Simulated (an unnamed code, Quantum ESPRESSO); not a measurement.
# ZnPt in the L10 ordering: electron–phonon coupling with Quantum ESPRESSO, part 3 of 6

Each step names its level of theory.

So far, highest frequency, solved or plainly interpolated (cm⁻¹): step 4 (second program, linear response: cold smearing of 0.2 eV) 225. The relaxed cell has a = 2.830, c = 3.487 Å (conventional setting).

The structure was built from a prototype and need not be the compound's stable phase.

## (5) Ground state with pw.x

Level of this step: DFT PBEsol, scalar-relativistic, plane waves, GBRV ultrasoft pseudopotentials (Quantum ESPRESSO).

ph.x needs a tightly converged ground state on the same k mesh; the cell is that of the step before.

Contents of pw.in:

```
 &control
    calculation='scf',
    prefix='x',
    outdir='./tmp',
    pseudo_dir='./pseudo',
    tprnfor=.true.,
    tstress=.true.,
 /
 &system
    ibrav=6,
    celldm(1)=5.34755807,
    celldm(3)=1.23215174,
    nat=2,
    ntyp=2,
    ecutwfc=30.0,
    ecutrho=240.0,
    occupations='smearing',
    smearing='mv',
    degauss=0.01469973,
    nbnd=28,
 /
 &electrons
    conv_thr=1.0d-11,
    mixing_beta=0.5,
 /
ATOMIC_SPECIES
 Pt    195.0840  Pt.upf
 Zn     65.3800  Zn.upf
ATOMIC_POSITIONS crystal
 Pt     0.000000000   0.000000000   0.000000000
 Zn     0.500000000   0.500000000   0.500000000
K_POINTS automatic
 8 8 6 0 0 0
```

Run with:

```
OMP_NUM_THREADS=1 mpirun -n 4 pw.x -nk 4 -in pw.in > pw.x.log
```

The program printed:

```text
[banner, memory and clock lines left out]
Program PWSCF v.7.5

     G-vector sticks info

     bravais-lattice index     =            6
     lattice parameter (alat)  =       5.3476  a.u.
     unit-cell volume          =     188.4216 (a.u.)^3
     number of atoms/cell      =            2
     number of atomic types    =            2
     number of electrons       =        36.00
     number of Kohn-Sham states=           28
     kinetic-energy cutoff     =      30.0000  Ry
     charge density cutoff     =     240.0000  Ry
     scf convergence threshold =      1.0E-11
     mixing beta               =       0.5000
     number of iterations used =            8  plain     mixing
     Exchange-correlation= SLA  PW   PSX  PSC
                           (   1   4  10   8   0   0   0)

     celldm(1)=   5.347558  celldm(2)=   0.000000  celldm(3)=   1.232152
     celldm(4)=   0.000000  celldm(5)=   0.000000  celldm(6)=   0.000000

     crystal axes: (cart. coord. in units of alat)
               a(1) = (   1.000000   0.000000   0.000000 )
               a(2) = (   0.000000   1.000000   0.000000 )
               a(3) = (   0.000000   0.000000   1.232152 )

     reciprocal axes: (cart. coord. in units 2 pi/alat)
               b(1) = (  1.000000  0.000000  0.000000 )
               b(2) = (  0.000000  1.000000  0.000000 )
               b(3) = (  0.000000  0.000000  0.811588 )

     PseudoPot. # 1 for Pt read from file:
     ./pseudo/Pt.upf
     Pseudo is Ultrasoft + core correction, Zval = 16.0
     Using radial grid of  985 points,  6 beta functions with:
                l(1) =   0
                l(2) =   0
                l(3) =   1
                l(4) =   1
                l(5) =   2
                l(6) =   2
     Q(r) pseudized with  8 coefficients,  rinner =    1.300   1.300   1.300
                                                       1.300   1.300

     PseudoPot. # 2 for Zn read from file:
     ./pseudo/Zn.upf
     Pseudo is Ultrasoft, Zval = 20.0
     Using radial grid of  943 points,  6 beta functions with:
                l(1) =   0
                l(2) =   0
                l(3) =   1
                l(4) =   1
                l(5) =   2
                l(6) =   2
     Q(r) pseudized with  8 coefficients,  rinner =    1.100   1.100   1.100
                                                       1.100   1.100

     atomic species   valence    mass     pseudopotential
     Pt               16.00   195.08400     Pt( 1.00)
     Zn               20.00    65.38000     Zn( 1.00)

     16 Sym. Ops., with inversion, found

   Cartesian axes

     site n.     atom                  positions (alat units)
         1        Pt     tau(   1) = (   0.0000000   0.0000000   0.0000000  )
         2        Zn     tau(   2) = (   0.5000000   0.5000000   0.6160759  )

     number of k points=    60  Marzari-Vanderbilt smearing, width (Ry)=  0.0147
                       cart. coord. in units 2pi/alat
        k(    1) = (   0.0000000   0.0000000   0.0000000), wk =   0.0052083
        k(    2) = (   0.0000000   0.0000000   0.1352647), wk =   0.0104167
        k(    3) = (   0.0000000   0.0000000   0.2705295), wk =   0.0104167
        k(    4) = (   0.0000000   0.0000000  -0.4057942), wk =   0.0052083
        k(    5) = (   0.0000000   0.1250000   0.0000000), wk =   0.0208333
        k(    6) = (   0.0000000   0.1250000   0.1352647), wk =   0.0416667
        k(    7) = (   0.0000000   0.1250000   0.2705295), wk =   0.0416667
        k(    8) = (   0.0000000   0.1250000  -0.4057942), wk =   0.0208333
        k(    9) = (   0.0000000   0.2500000   0.0000000), wk =   0.0208333
        k(   10) = (   0.0000000   0.2500000   0.1352647), wk =   0.0416667
        k(   11) = (   0.0000000   0.2500000   0.2705295), wk =   0.0416667
        k(   12) = (   0.0000000   0.2500000  -0.4057942), wk =   0.0208333
        k(   13) = (   0.0000000   0.3750000   0.0000000), wk =   0.0208333
        k(   14) = (   0.0000000   0.3750000   0.1352647), wk =   0.0416667
        k(   15) = (   0.0000000   0.3750000   0.2705295), wk =   0.0416667
        k(   16) = (   0.0000000   0.3750000  -0.4057942), wk =   0.0208333
[...]
k(   53) = (   0.3750000  -0.5000000   0.0000000), wk =   0.0208333
        k(   54) = (   0.3750000  -0.5000000   0.1352647), wk =   0.0416667
        k(   55) = (   0.3750000  -0.5000000   0.2705295), wk =   0.0416667
        k(   56) = (   0.3750000  -0.5000000  -0.4057942), wk =   0.0208333
        k(   57) = (  -0.5000000  -0.5000000   0.0000000), wk =   0.0052083
        k(   58) = (  -0.5000000  -0.5000000   0.1352647), wk =   0.0104167
        k(   59) = (  -0.5000000  -0.5000000   0.2705295), wk =   0.0104167
        k(   60) = (  -0.5000000  -0.5000000  -0.4057942), wk =   0.0052083

     Dense  grid:    11833 G-vectors     FFT dimensions: (  27,  27,  36)

     Smooth grid:     4171 G-vectors     FFT dimensions: (  20,  20,  24)

     Initial potential from superposition of free atoms

     starting charge      35.4999, renormalised to      36.0000

     negative rho (up, down):  1.789E-01 0.000E+00
     Starting wfcs are   25 randomized atomic wfcs +    3 random wfcs

     Self-consistent Calculation

     iteration #  1     ecut=    30.00 Ry     beta= 0.50
     Davidson diagonalization with overlap
     ethr =  1.00E-02,  avg # of iterations =  4.7

     negative rho (up, down):  1.699E-01 0.000E+00

     total energy              =    -671.28539537 Ry
     estimated scf accuracy    <       1.36124898 Ry

     iteration #  2     ecut=    30.00 Ry     beta= 0.50
     Davidson diagonalization with overlap
     ethr =  3.78E-03,  avg # of iterations =  2.1

     negative rho (up, down):  1.698E-01 0.000E+00

     total energy              =    -671.73107093 Ry
     estimated scf accuracy    <       0.52763446 Ry

     iteration #  3     ecut=    30.00 Ry     beta= 0.50
     Davidson diagonalization with overlap
     ethr =  1.47E-03,  avg # of iterations =  2.0

     negative rho (up, down):  1.699E-01 0.000E+00

     total energy              =    -671.81725663 Ry
     estimated scf accuracy    <       0.01244095 Ry

     iteration #  4     ecut=    30.00 Ry     beta= 0.50
     Davidson diagonalization with overlap
     ethr =  3.46E-05,  avg # of iterations =  2.5

     negative rho (up, down):  1.691E-01 0.000E+00

     total energy              =    -671.81931232 Ry
     estimated scf accuracy    <       0.00350990 Ry

     iteration #  5     ecut=    30.00 Ry     beta= 0.50
     Davidson diagonalization with overlap
[...]
11.7859  11.8048  12.4735  12.4735  12.6673  14.3229  14.3498  17.1369
    17.1369  18.0350  18.3954  30.7818  30.7818  32.2479  33.8663  35.4183
    36.6092  36.6092  38.3935  40.6011

          k = 0.0000 0.0000-0.4058 (   540 PWs)   bands (ev):

  -106.3798 -60.6611 -60.6611 -60.6185 -33.2658 -33.1761 -33.1761  11.5913
    11.5943  11.8940  12.4989  12.4989  12.6689  13.3488  14.2148  16.9180
    16.9180  17.3842  18.3750  31.8245  33.4598  33.4598  33.5033  33.6979
    33.6979  36.7412  41.4434  41.5394

          k = 0.0000 0.1250 0.0000 (   533 PWs)   bands (ev):

  -106.3787 -60.6565 -60.6473 -60.6258 -33.2446 -33.2072 -33.1745   9.0559
    11.5876  11.6673  12.3452  12.4114  12.5931  14.7335  15.3643  17.1529
    17.8438  18.1267  22.7356  25.6808  28.5657  28.9014  34.4005  36.8521
    37.4072  39.2033  40.3671  40.9945

          k = 0.0000 0.1250 0.1353 (   530 PWs)   bands (ev):

  -106.3782 -60.6510 -60.6496 -60.6235 -33.2493 -33.2069 -33.1743   9.4510
[...]
36.9644  38.7853  39.5747  42.1263

          k = 0.0000 0.1250 0.2705 (   529 PWs)   bands (ev):

[...]
36.9669  37.2170  39.5473  41.7400

          k = 0.0000 0.1250-0.4058 (   530 PWs)   bands (ev):

[...]
36.3248  38.5873  41.3816  42.1583

          k = 0.0000 0.2500 0.0000 (   527 PWs)   bands (ev):

[...]
38.1995  40.6157  40.7401  41.1133

          k = 0.0000 0.2500 0.1353 (   525 PWs)   bands (ev):

[...]
37.4652  40.4150  40.7425  41.5603

          k = 0.0000 0.2500 0.2705 (   526 PWs)   bands (ev):

[...]
37.2717  37.7769  41.0217  42.2882

          k = 0.0000 0.2500-0.4058 (   520 PWs)   bands (ev):

[...]
37.3852  39.3113  40.8176  42.3370

          k = 0.0000 0.3750 0.0000 (   518 PWs)   bands (ev):

[...]
35.6825  38.2523  39.4803  42.5376

          k = 0.0000 0.3750 0.1353 (   521 PWs)   bands (ev):

[...]
37.4455  37.5191  37.9655  42.7961

          k = 0.0000 0.3750 0.2705 (   521 PWs)   bands (ev):

[...]
36.6532  38.0007  40.6945  42.1882

          k = 0.0000 0.3750-0.4058 (   518 PWs)   bands (ev):

[...]
38.5252  39.8765  40.1882  41.7776

          k = 0.0000-0.5000 0.0000 (   510 PWs)   bands (ev):

[...]
k = 0.0000-0.5000 0.1353 (   528 PWs)   bands (ev):

[...]
k = 0.0000-0.5000 0.2705 (   524 PWs)   bands (ev):

[...]
k = 0.0000-0.5000-0.4058 (   524 PWs)   bands (ev):

[...]
k = 0.1250 0.1250 0.0000 (   533 PWs)   bands (ev):

[...]
k = 0.1250 0.1250 0.1353 (   529 PWs)   bands (ev):

[...]
k = 0.1250 0.1250 0.2705 (   527 PWs)   bands (ev):

[...]
k = 0.1250 0.1250-0.4058 (   526 PWs)   bands (ev):

[...]
k = 0.1250 0.2500 0.0000 (   529 PWs)   bands (ev):

[...]
k = 0.1250 0.2500-0.4058 (   522 PWs)   bands (ev):

[...]
k = 0.1250 0.3750-0.4058 (   522 PWs)   bands (ev):

[...]
k = 0.1250-0.5000 0.0000 (   522 PWs)   bands (ev):

[...]
k = 0.1250-0.5000 0.1353 (   522 PWs)   bands (ev):

[...]
k = 0.1250-0.5000 0.2705 (   520 PWs)   bands (ev):

[...]
k = 0.1250-0.5000-0.4058 (   528 PWs)   bands (ev):

[...]
k = 0.2500 0.2500 0.1353 (   523 PWs)   bands (ev):

[...]
k = 0.2500 0.2500 0.2705 (   521 PWs)   bands (ev):

[...]
k = 0.2500 0.2500-0.4058 (   524 PWs)   bands (ev):

[...]
k = 0.2500 0.3750 0.0000 (   520 PWs)   bands (ev):

[...]
k = 0.2500 0.3750 0.1353 (   523 PWs)   bands (ev):

[...]
k = 0.2500 0.3750 0.2705 (   516 PWs)   bands (ev):

[...]
k = 0.2500 0.3750-0.4058 (   522 PWs)   bands (ev):

[...]
k = 0.2500-0.5000 0.0000 (   516 PWs)   bands (ev):

[...]
k = 0.2500-0.5000 0.1353 (   522 PWs)   bands (ev):

[...]
k = 0.2500-0.5000 0.2705 (   528 PWs)   bands (ev):

[...]
k = 0.2500-0.5000-0.4058 (   516 PWs)   bands (ev):

[...]
k = 0.3750 0.3750 0.0000 (   514 PWs)   bands (ev):

[...]
k = 0.3750 0.3750 0.1353 (   518 PWs)   bands (ev):

[...]
k = 0.3750 0.3750 0.2705 (   522 PWs)   bands (ev):

[...]
k = 0.3750 0.3750-0.4058 (   526 PWs)   bands (ev):

[...]
k = 0.3750-0.5000 0.0000 (   514 PWs)   bands (ev):

[...]
33.5358  38.2486  39.6641  40.6882

          k = 0.3750-0.5000 0.1353 (   522 PWs)   bands (ev):

[...]
33.8024  38.4202  39.6023  41.2398

          k = 0.3750-0.5000 0.2705 (   530 PWs)   bands (ev):

[...]
31.5452  40.4807  41.7382  44.2912

          k = 0.3750-0.5000-0.4058 (   520 PWs)   bands (ev):

[...]
30.5669  42.3171  44.1847  45.7235

          k =-0.5000-0.5000 0.0000 (   524 PWs)   bands (ev):

[...]
34.7315  37.6238  39.5282  39.5282

          k =-0.5000-0.5000 0.1353 (   520 PWs)   bands (ev):

[...]
11.7057  11.7694  11.7694  12.9344  14.1196  15.7566  15.7566  16.9989
    19.6194  20.3470  20.3470  24.2681  24.7136  28.9747  30.4135  30.4135
    31.8731  38.9924  40.3095  40.3095

          k =-0.5000-0.5000 0.2705 (   528 PWs)   bands (ev):

  -106.3750 -60.6413 -60.6413 -60.6312 -33.3591 -33.3591 -33.2223  11.7730
    11.9587  11.9587  12.2395  12.9361  13.8082  14.5927  14.5927  17.6327
    19.6270  22.7058  22.7058  22.8487  24.7957  28.3130  28.3490  28.3490
    29.3480  42.1473  42.1473  42.5504

          k =-0.5000-0.5000-0.4058 (   504 PWs)   bands (ev):

  -106.3687 -60.6260 -60.6260 -60.5957 -33.3587 -33.3587 -33.2259  11.9050
    12.1147  12.1147  12.7210  12.9547  13.4775  14.1106  14.1106  18.0710
    19.6334  22.2658  24.5748  24.5748  24.9619  26.5390  26.5390  26.6661
    29.4468  43.5359  43.5359  46.6194

     the Fermi energy is    19.4764 ev

!    total energy              =    -671.82010174 Ry
     estimated scf accuracy    <          7.7E-15 Ry
     smearing contrib. (-TS)   =      -0.00024749 Ry
     internal energy E=F+TS    =    -671.81985425 Ry

     The total energy is F=E-TS. E is the sum of the following terms:
     one-electron contribution =    -367.94289137 Ry
     hartree contribution      =     208.63271162 Ry
     xc contribution           =     -98.50704563 Ry
     ewald contribution        =    -414.00262887 Ry

     convergence has been achieved in  12 iterations

     negative rho (up, down):  1.689E-01 0.000E+00

     Forces acting on atoms (cartesian axes, Ry/au):

     atom    1 type  1   force =     0.00000000    0.00000000    0.00000000
     atom    2 type  2   force =     0.00000000    0.00000000    0.00000000

     Total force =     0.000000     Total SCF correction =     0.000000

     Computing stress (Cartesian axis) and pressure

     negative rho (up, down):  1.689E-01 0.000E+00
          total   stress  (Ry/bohr**3)                   (kbar)     P=     -408.91
  -0.00278758   0.00000000   0.00000000         -410.07        0.00        0.00
   0.00000000  -0.00278758   0.00000000            0.00     -410.07        0.00
   0.00000000   0.00000000  -0.00276401            0.00        0.00     -406.60

     XML data file, charge density, pseudopotentials, collected wavefunctions
```

This step gave:

| Property | Result |
| --- | --- |
| pressure | -40.89 GPa |

With these potentials, mesh and smearing the cell is at -41 GPa; at this low cutoff most of that is Pulay stress.

[end of part 3 of 6]

[Logs are printed without paths, hosts, clocks, repeated set-up lines and the standing remarks that a program may print on its own settings, such as how far it seeks lower states.]

[Hosts, paths, dates, database ids (printed as entryN), source tags and the programs' standing remarks are cut or masked in the printed files.]
